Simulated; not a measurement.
# Ta(100) + 1 ML H (top) / vacuum / Ta(100) under bias, part 2 of 2

Wanted: I(V), the biased transmission and the potential profile of Ta(100) + 1 ML H (top) / vacuum / Ta(100).

unnamed code; plane-wave DFT, PBE, PAW files; relaxation of a short slab with its outermost layers held (the session's first sound run).

So far. Step 2 (Relaxing the junction's middle): The largest force component on a free atom ends at 0.0080 eV/Å, under the tolerance of 0.03, after 4 steps.

## 3. Under bias

Bulk layers are now laid under and over the relaxed middle, so that the leads repeat exactly. The density is solved on a 6×6 mesh with one point along the slab's normal, since vacuum closes the cell; the transmission takes a finer 14×14 mesh, because tunnelling weighs small parts of the zone. The current is taken at 300 K, and the energy step of 0.036 eV resolves that Fermi function; the density is filled with the wider smearing of 0.1 eV, which the coarser mesh needs. The outer part of each lead acts as a reservoir. Both signs of the bias are run because the two electrodes differ.

This step: plane-wave DFT, PBE, PAW files; density and current solved under bias between two reservoirs (Landauer), middle relaxed in a short slab, bulk layers laid on.

System of this step: Ta(100) + 1 ML H (top) / vacuum / Ta(100). The cell holds 30 atoms: 29 Ta and 1 H. Cell: a = 3.303 Å, b = 3.303 Å, c = 65.401 Å, α = 90.0°, β = 90.0°, γ = 90.0°. It derives from Ta. Regions: left lead, 16 atoms (15 Ta and 1 H); right lead, 14 atoms (14 Ta). Vacuum lies along c.

input.yaml reads:

```yaml
crystal:
  lattice:
    - [3.30256, 0.0, 0.0]
    - [0.0, 3.30256, 0.0]
    - [0.0, 0.0, 65.400667882]
  atoms:
    - { symbol: Ta, position: [0.0, 0.0, 0.1070325461] }
    - { symbol: Ta, position: [0.5, 0.5, 0.1322812179] }
    - { symbol: Ta, position: [0.0, 0.0, 0.1575298897] }
    - { symbol: Ta, position: [0.5, 0.5, 0.1827785616] }
    - { symbol: Ta, position: [0.0, 0.0, 0.2080272334] }
    - { symbol: Ta, position: [0.5, 0.5, 0.2332759052] }
    - { symbol: Ta, position: [0.0, 0.0, 0.258524577] }
    - { symbol: Ta, position: [0.5, 0.5, 0.2837732488] }
    - { symbol: Ta, position: [0.0, 0.0, 0.3090219206] }
    - { symbol: Ta, position: [0.5, 0.5, 0.3342705925] }
    - { symbol: Ta, position: [0.0, 0.0, 0.3595192643] }
    - { symbol: Ta, position: [0.5, 0.5, 0.3847679361] }
    - { symbol: Ta, position: [0.0, 0.0, 0.4100166079] }
    - { symbol: Ta, position: [0.5, 0.5, 0.4354366706] }
    - { symbol: Ta, position: [0.0, 0.0, 0.4607517417] }
    - { symbol: H, position: [0.0, 0.0, 0.4884986044] }
    - { symbol: Ta, position: [0.0, 0.0, 0.5668686065] }
    - { symbol: Ta, position: [0.5, 0.5, 0.5899833921] }
    - { symbol: Ta, position: [0.0, 0.0, 0.6152320639] }
    - { symbol: Ta, position: [0.5, 0.5, 0.6404807357] }
    - { symbol: Ta, position: [0.0, 0.0, 0.6657294075] }
    - { symbol: Ta, position: [0.5, 0.5, 0.6909780794] }
    - { symbol: Ta, position: [0.0, 0.0, 0.7162267512] }
    - { symbol: Ta, position: [0.5, 0.5, 0.741475423] }
    - { symbol: Ta, position: [0.0, 0.0, 0.7667240948] }
    - { symbol: Ta, position: [0.5, 0.5, 0.7919727666] }
    - { symbol: Ta, position: [0.0, 0.0, 0.8172214384] }
    - { symbol: Ta, position: [0.5, 0.5, 0.8424701103] }
    - { symbol: Ta, position: [0.0, 0.0, 0.8677187821] }
    - { symbol: Ta, position: [0.5, 0.5, 0.8929674539] }
kpoints:
  mp_grid: { grid: [6, 6, 1] }
hamiltonian:
  xc: pbe
scf:
  occupations: { method: fermi_dirac, width: 0.1 }
  max_iter: 80
output:
  current_voltage:
    leads: [[5, 7], [23, 25]]
    bias: [0.5, -0.5, 1.0, -1.0]
    kmesh: [14, 14]
    de: 0.036
    electrode_ends: [15, 16]
  write_potential: true
  write_density: true
  volumetric_format: npy
  elf: true
```

Command:

```sh
dft run input.yaml --threads 4 --pin off --max-ram 15360MiB --backend cpu --events-out ev --progress --plain --runs-dir out
```

Numbers of over 12 decimals in the logs are rounded to 6 here.

Output:

```text
[...]
Crystal: 30 atoms, lattice volume = 713.319 Å³
Basis set: ecut = 420 eV, 14067 PW (Γ)
Bands: 227, of which v1, the nominal top of the filled ones, is band 189 counted from 1 (188 counted from 0)
Symmetry: 8 space group operations
[...]
k-points: 10 of 36
[...]
SCF iter   1: F=—  HF=-288051.145932 eV  |F-HF|=—  |Δ(HF+E_count)|=         —  Δρ=3.48e-2  dr2=4.86e3  ethr=1.77e-3  ⟨swp⟩=9.1  Hψ=10684  notcnv=0  defer=14
[...]
SCF iter  11: F=-288044.208426 eV  HF=-288044.208426 eV  |F-HF|=5.18e-9  |Δ(HF+E_count)|=   1.34e-9  Δρ=3.10e-7  dr2=6.54e-9  ethr=2.65e-11  ⟨swp⟩=2.1  Hψ=3966  notcnv=0
SCF 1 converged in 11 iterations: F = -288044.208426 eV  dr2 = 6.54e-9
[...]
bias +0 V, iteration  1: dr2 4.50e-1 eV, mean Fermi level 12.7171 eV
bias +0 V, iteration  2: dr2 6.26e-3 eV, mean Fermi level 12.7150 eV
bias +0 V, iteration  3: dr2 5.84e-4 eV, mean Fermi level 12.7162 eV
bias +0 V, iteration  4: dr2 3.68e-5 eV, mean Fermi level 12.7164 eV
bias +0 V, iteration  5: dr2 5.32e-6 eV, mean Fermi level 12.7164 eV
bias +0 V, iteration  6: dr2 3.80e-7 eV, mean Fermi level 12.7164 eV
bias +0 V, iteration  7: dr2 1.31e-8 eV, mean Fermi level 12.7164 eV
bias +0.5 V, iteration  1: dr2 1.38e3 eV, mean Fermi level 12.7404 eV
bias +0.5 V, iteration  2: dr2 1.19e2 eV, mean Fermi level 12.7093 eV
bias +0.5 V, iteration  3: dr2 5.08e-1 eV, mean Fermi level 12.7104 eV
bias +0.5 V, iteration  4: dr2 1.05e-2 eV, mean Fermi level 12.7101 eV
bias +0.5 V, iteration  5: dr2 9.76e-4 eV, mean Fermi level 12.7100 eV
bias +0.5 V, iteration  6: dr2 3.52e-4 eV, mean Fermi level 12.7098 eV
bias +0.5 V, iteration  7: dr2 1.34e-5 eV, mean Fermi level 12.7097 eV
bias +0.5 V, iteration  8: dr2 5.61e-7 eV, mean Fermi level 12.7097 eV
bias +0.5 V, iteration  9: dr2 8.99e-8 eV, mean Fermi level 12.7097 eV
bias -0.5 V, iteration  1: dr2 2.46e-4 eV, mean Fermi level 12.7231 eV
bias -0.5 V, iteration  2: dr2 4.33e-5 eV, mean Fermi level 12.7230 eV
bias -0.5 V, iteration  3: dr2 1.11e-5 eV, mean Fermi level 12.7230 eV
bias -0.5 V, iteration  4: dr2 3.93e-7 eV, mean Fermi level 12.7230 eV
bias -0.5 V, iteration  5: dr2 4.88e-8 eV, mean Fermi level 12.7230 eV
bias +1 V, iteration  1: dr2 1.53e-2 eV, mean Fermi level 12.7038 eV
bias +1 V, iteration  2: dr2 8.53e-4 eV, mean Fermi level 12.7030 eV
bias +1 V, iteration  3: dr2 5.56e-4 eV, mean Fermi level 12.7028 eV
bias +1 V, iteration  4: dr2 1.47e-4 eV, mean Fermi level 12.7026 eV
bias +1 V, iteration  5: dr2 9.20e-6 eV, mean Fermi level 12.7026 eV
bias +1 V, iteration  6: dr2 6.23e-6 eV, mean Fermi level 12.7026 eV
bias +1 V, iteration  7: dr2 6.72e-7 eV, mean Fermi level 12.7026 eV
bias +1 V, iteration  8: dr2 2.44e-7 eV, mean Fermi level 12.7026 eV
bias +1 V, iteration  9: dr2 1.18e-8 eV, mean Fermi level 12.7026 eV
bias -1 V, iteration  1: dr2 5.38e-3 eV, mean Fermi level 12.7308 eV
bias -1 V, iteration  2: dr2 7.64e-4 eV, mean Fermi level 12.7297 eV
bias -1 V, iteration  3: dr2 2.82e-4 eV, mean Fermi level 12.7294 eV
bias -1 V, iteration  4: dr2 6.10e-6 eV, mean Fermi level 12.7292 eV
bias -1 V, iteration  5: dr2 4.00e-6 eV, mean Fermi level 12.7291 eV
bias -1 V, iteration  6: dr2 3.71e-7 eV, mean Fermi level 12.7291 eV
bias -1 V, iteration  7: dr2 1.32e-7 eV, mean Fermi level 12.7291 eV
bias -1 V, iteration  8: dr2 4.08e-8 eV, mean Fermi level 12.7291 eV
transmission: 178 of 1728 steps passed
transmission: 346 of 1728 steps passed
[...]
transmission: 1728 of 1728 steps passed
[...]
SCF converged after 11 iterations
Free energy (F): -288044.208426 eV
[...]
Internal energy: -288042.958162 eV  (E = F + TS)
E sigma→0 (E₀):  -288043.583294 eV
Entropy (-TS):   -1.250264 eV (-41.675 meV/atom)
Fermi energy:    12.709422 eV
[...]
--- Band table (eV; the first three rows and the last of 10) ---
  k-point 0: bands = [... 185 lower, 13.4396, 13.4396, 13.4422, 13.4422, 13.4778, 13.4778, 13.4819, 13.5134, ... 34 higher]
  k-point 1: bands = [... 185 lower, 13.0910, 13.0939, 13.1368, 13.1526, 13.1695, 13.3147, 13.3242, 13.4168, ... 34 higher]
  k-point 2: bands = [... 185 lower, 12.8404, 12.8601, 12.8706, 12.9103, 12.9249, 12.9477, 12.9652, 12.9976, ... 34 higher]
  k-point 9: bands = [... 185 lower, 12.4996, 12.6970, 12.6970, 13.0369, 13.0369, 13.2018, 13.2018, 13.5993, ... 34 higher]
--- Current–voltage curve ---
  leads      : [5, 7] from 7.00 to 26.82 and [23, 25] from 38.59 to 58.40 Å, reservoirs outside 19.61 and 45.79
  electrodes : end at 31.95 and 37.07 Å
  density    : 355 bands, filled at a thermal energy of 1.000e-1 eV; current at 300 K
  bias (V)   current (A)   every other point   every other energy   edges, levels   drop (V)   electrons moved   misfit (meV)   iterations
        +0      0.0000e0            0.0000e0             0.0000e0        0.0000e0     +0.000            0.00e0           79.5   7
      +0.5     1.0898e-7           7.4233e-8            1.0930e-7       1.2990e-9     +0.500           9.26e-3           79.6   9
      -0.5    -9.0435e-8          -6.3778e-8           -9.0242e-8       1.7208e-9     -0.500          -9.40e-3           80.2   5
        +1     1.8769e-7           1.6777e-7            1.8785e-7       3.1432e-9     +0.998           1.83e-2           78.9   9
        -1    -1.6010e-7          -1.2055e-7           -1.6029e-7       1.2160e-8     -0.999          -1.87e-2           80.8   8
  At 0 V the conductance is 1.9156e-7 S, 1.7564e12 S/m².
```

The job ended after 35 min (4 threads of Arm Neoverse V1, shared host; peak memory 6 GiB; 2.2 h of CPU time).

The column dr2 measures how far the density is from self-consistency, as an energy; F and HF (Harris–Foulkes) agree once it is small.

This step gave:

| Quantity | Value |
| --- | --- |
| free energy | -288044.2084 eV |
| energy at zero smearing | -288043.5833 eV |
| Fermi energy | 12.71 eV |
| conductance at 0 V | 1.76e12 S/m² |
| conductance at 0 V per cell | 0.002472 G₀ |
| current at 0.5 V | 1.09e-7 A |
| voltage drop at 0.5 V | 0.4998 V |
| current at -0.5 V | -9.04e-8 A |
| voltage drop at -0.5 V | -0.4998 V |
| current at 1 V | 1.88e-7 A |
| voltage drop at 1 V | 0.9976 V |
| current at -1 V | -1.60e-7 A |
| voltage drop at -1 V | -0.9989 V |
| cell area | 10.91 Å² |
| I/V at the lowest positive bias, per cell | 0.002813 G₀ |

Cell area 10.907 Å². Table of current through one cell, I by bias:

```csv
bias (V),"current through one cell, I (nA)"
-1.000,-160
-0.500,-90.4
0.000,0
0.500,109
1.000,188
```

Curves for up to five of the biases; the window between the two Fermi levels is ±V/2. Table of transmission per spin, zone mean by energy, zero at the mean Fermi level; read off at these points:

```csv
energy (eV),0 V,0.5 V,-0.5 V,1 V,-1 V
-0.792,-,-,-,0.00107,5.9e-4
-0.684,-,-,-,0.00225,0.00173
-0.576,-,-,-,0.00148,0.00105
-0.468,-,7.6e-4,0.00701,0.00205,9.3e-4
-0.324,-,5.3e-4,0.00337,9.8e-4,0.00521
-0.216,0.00234,7.9e-4,0.00263,0.00101,0.0126
-0.108,0.00200,0.00107,0.00149,9.8e-4,0.00147
0.000,0.00250,0.00187,0.00132,0.00503,0.00128
0.108,0.00298,0.00203,0.00196,0.00173,0.00169
0.144,0.00318,0.00271,0.00174,0.00190,4.9e-4
0.216,0.00278,0.0167,0.00177,0.00345,7.0e-4
0.324,-,0.00593,0.00255,0.00322,0.00399
0.468,-,0.00220,0.00189,0.00338,0.00111
0.576,-,-,-,0.00382,0.00105
0.684,-,-,-,0.00426,5.9e-4
0.792,-,-,-,0.00323,0.00100
```

Table of open channels of the leads at 0 V, zone mean by energy, zero at the Fermi level:

```csv
energy (eV),channels left,channels right
-0.288,3.24,3.24
-0.252,3.16,3.16
-0.216,3.08,3.08
-0.180,2.93,2.93
-0.144,2.75,2.79
-0.108,2.69,2.77
-0.072,2.48,2.48
-0.036,2.48,2.48
0.000,2.44,2.44
0.036,2.32,2.32
0.072,2.30,2.32
0.108,2.26,2.26
0.144,2.26,2.26
0.180,2.26,2.26
0.216,2.22,2.22
0.252,2.14,2.14
0.288,2.10,2.10
```

Hartree potential energy less that at 0 V, planar mean against z:

```csv
z (Å),0.5 V (eV),-0.5 V (eV),1 V (eV),-1 V (eV)
2.5,0.126,-0.128,0.253,-0.251
5.0,0.239,-0.241,0.478,-0.479
7.5,0.243,-0.243,0.486,-0.487
10.0,0.243,-0.243,0.486,-0.488
12.5,0.243,-0.243,0.486,-0.487
15.0,0.243,-0.243,0.486,-0.486
17.5,0.242,-0.244,0.484,-0.487
20.0,0.243,-0.244,0.484,-0.487
22.5,0.243,-0.244,0.485,-0.488
25.0,0.243,-0.243,0.484,-0.486
27.5,0.243,-0.243,0.484,-0.486
30.0,0.242,-0.242,0.484,-0.484
32.5,0.154,-0.151,0.308,-0.300
35.0,-0.195,0.204,-0.383,0.406
37.5,-0.255,0.255,-0.509,0.508
40.0,-0.256,0.256,-0.512,0.510
42.5,-0.257,0.257,-0.514,0.512
45.0,-0.257,0.256,-0.514,0.512
47.5,-0.257,0.256,-0.514,0.510
50.0,-0.256,0.257,-0.512,0.512
52.5,-0.256,0.257,-0.514,0.513
55.0,-0.257,0.257,-0.514,0.513
57.5,-0.257,0.256,-0.514,0.512
60.0,-0.261,0.260,-0.521,0.520
62.5,-0.162,0.161,-0.320,0.323
65.0,-0.0289,0.0272,-0.0547,0.0581
```

Valence density in the ca plane at fractional y = 0.000, with atoms of Ta and H within 0.2 Å of it. It is the smooth field of the valence electrons, not physical close to the nuclei.

Ten even steps from '0' (0.0 e/Å³) to '9' (4.3 e/Å³), each cell a mean:
```
89961000279972000169982121000000000015998300
36520000136631000025631000000000000002564100
11100000001100000001100000000000000000111000
00000000000000000000000000000000000000000000
00000000000000000000000000000000000000000000
00000000000000000000000000000000000000000000
23310000013310000013310000000000000001232100
69851000159951000148961111000000000004896200
98972000289982000279893122000000000016989310
```
Columns run along c (16.0 Å, from fractional 0.35 to 0.60 of the cell), rows up along a (3.3 Å). Atoms in or near the plane, at fractional coordinates: Ta at (0.36, 0.00), Ta at (0.41, 0.00), Ta at (0.46, 0.00), H at (0.49, 0.00), Ta at (0.57, 0.00).

ELF in the ca plane at fractional y = 0.000, with atoms of Ta and H within 0.2 Å of it. It is the smooth field of the valence electrons, not physical close to the nuclei.

Ten even steps from '0' (0.01 × 1e-1) to '9' (9.99 × 1e-1), each cell a mean:
```
64462242364463232364464799999200000136536424
56642353246642343246652599997100000114665335
22223454322223454422210267752000001111222345
32245444432234444554210011100000001122234544
43345444543345444665310000000000001222345544
21124444421124445543210134320000001111123454
34432454234432454224531489985000001112443245
66652342266662242256663699998200000126666334
61263232362263132373164799999200000137315524
```
Columns run along c (16.0 Å, from fractional 0.35 to 0.60 of the cell), rows up along a (3.3 Å). Atoms in or near the plane, at fractional coordinates: Ta at (0.36, 0.00), Ta at (0.41, 0.00), Ta at (0.46, 0.00), H at (0.49, 0.00), Ta at (0.57, 0.00).

Electrostatic potential energy in the ca plane at fractional y = 0.000, with atoms of Ta and H within 0.2 Å of it. With pseudopotentials it is smooth inside the atoms' cores, unlike the true potential.

Ten even steps from '0' (-59 eV) to '9' (18 eV), each cell a mean:
```
20037998630036899730026876999999999874002689
54468999864468999864357999999999999986435799
87789999987789999987778999999999999998778899
99999999999999999999899999999999999999999999
99999999999999999999999999999999999999999999
88889999988889999988889999999999999998888999
75678999875678999876568999999999999987656899
41257999741147999742147888999999999875213689
10036898620026899630016854899999999873001589
```
Columns run along c (16.0 Å, from fractional 0.35 to 0.60 of the cell; values clipped at the 3rd and 97th percentile), rows up along a (3.3 Å). Atoms in or near the plane, at fractional coordinates: Ta at (0.36, 0.00), Ta at (0.41, 0.00), Ta at (0.46, 0.00), H at (0.49, 0.00), Ta at (0.57, 0.00).

The biased cycles converged, and the potential of a lead differs from one period to the next by at most 81 meV, more than the few hundredths of an eV wanted.

By hand: at 1 V the transmission averages 0.00228 per spin between −V/2 and V/2, so I ≈ G0 T V = 7.748×10⁻⁵ S × 0.00228 × 1 V = 1.8e-7 A, against 1.9e-7 A from the program's sum.

## 4. Slope of the curve

This step: plane-wave DFT, PBE, PAW files; density and current solved under bias between two reservoirs (Landauer), differences of the sweep.

dI/dV by differences against bias:

```csv
bias (V),dI/dV by differences (G0 a cell)
-0.750,0.00180
-0.250,0.00233
0.250,0.00281
0.750,0.00203
```

Rectification, by row:

```csv
|V| (V),I(+V) / |I(-V)|
0.5,1.205
1,1.172
```

## 5. Results

| Quantity | Value |
| --- | --- |
| conductance at 0 V | 1.8e12 S/m² |
| current density at -1 V | -1.47e12 A/m² |
| current density at -0.5 V | -8.29e11 A/m² |
| current density at 0.5 V | 9.99e11 A/m² |
| current density at 1 V | 1.72e12 A/m² |
| voltage drop at 1 V | 0.998 V |

What this shows: The junction passes 1.7e12 A/m² at 1 V and has a conductance of 1.8e12 S/m² at 0 V. With 0.0025 G0 per surface cell the junction is in the tunnelling regime. 99.8 % of the bias falls between the cuts in the two leads at 1 V, the rest at the reservoirs. From 0.5 to 1 V in size, I/V changes by a factor of 0.86 on the positive branch (near linear) and 0.89 on the negative one (near linear). The leads' potential fails to repeat by up to 81 meV, more than the few hundredths of an eV wanted. On every other k-point the current differs by up to 32 % (at 0.5 V), so the mesh isn't converged. After relaxation the H layer stands 1.8 Å over the lower face and 5.1 Å under the upper one. A full monolayer in a 1×1 cell is an idealisation; many of these adsorbates order at lower coverage. Spin-orbit coupling is left out, which matters for Ta.

[Logs are printed without paths, hosts, clocks, repeated set-up lines and the standing remarks that a program may print on its own settings, such as how far it seeks lower states.]

[Hosts, paths, dates, database ids (printed as entryN), source tags and the programs' standing remarks are cut or masked in the printed files.]
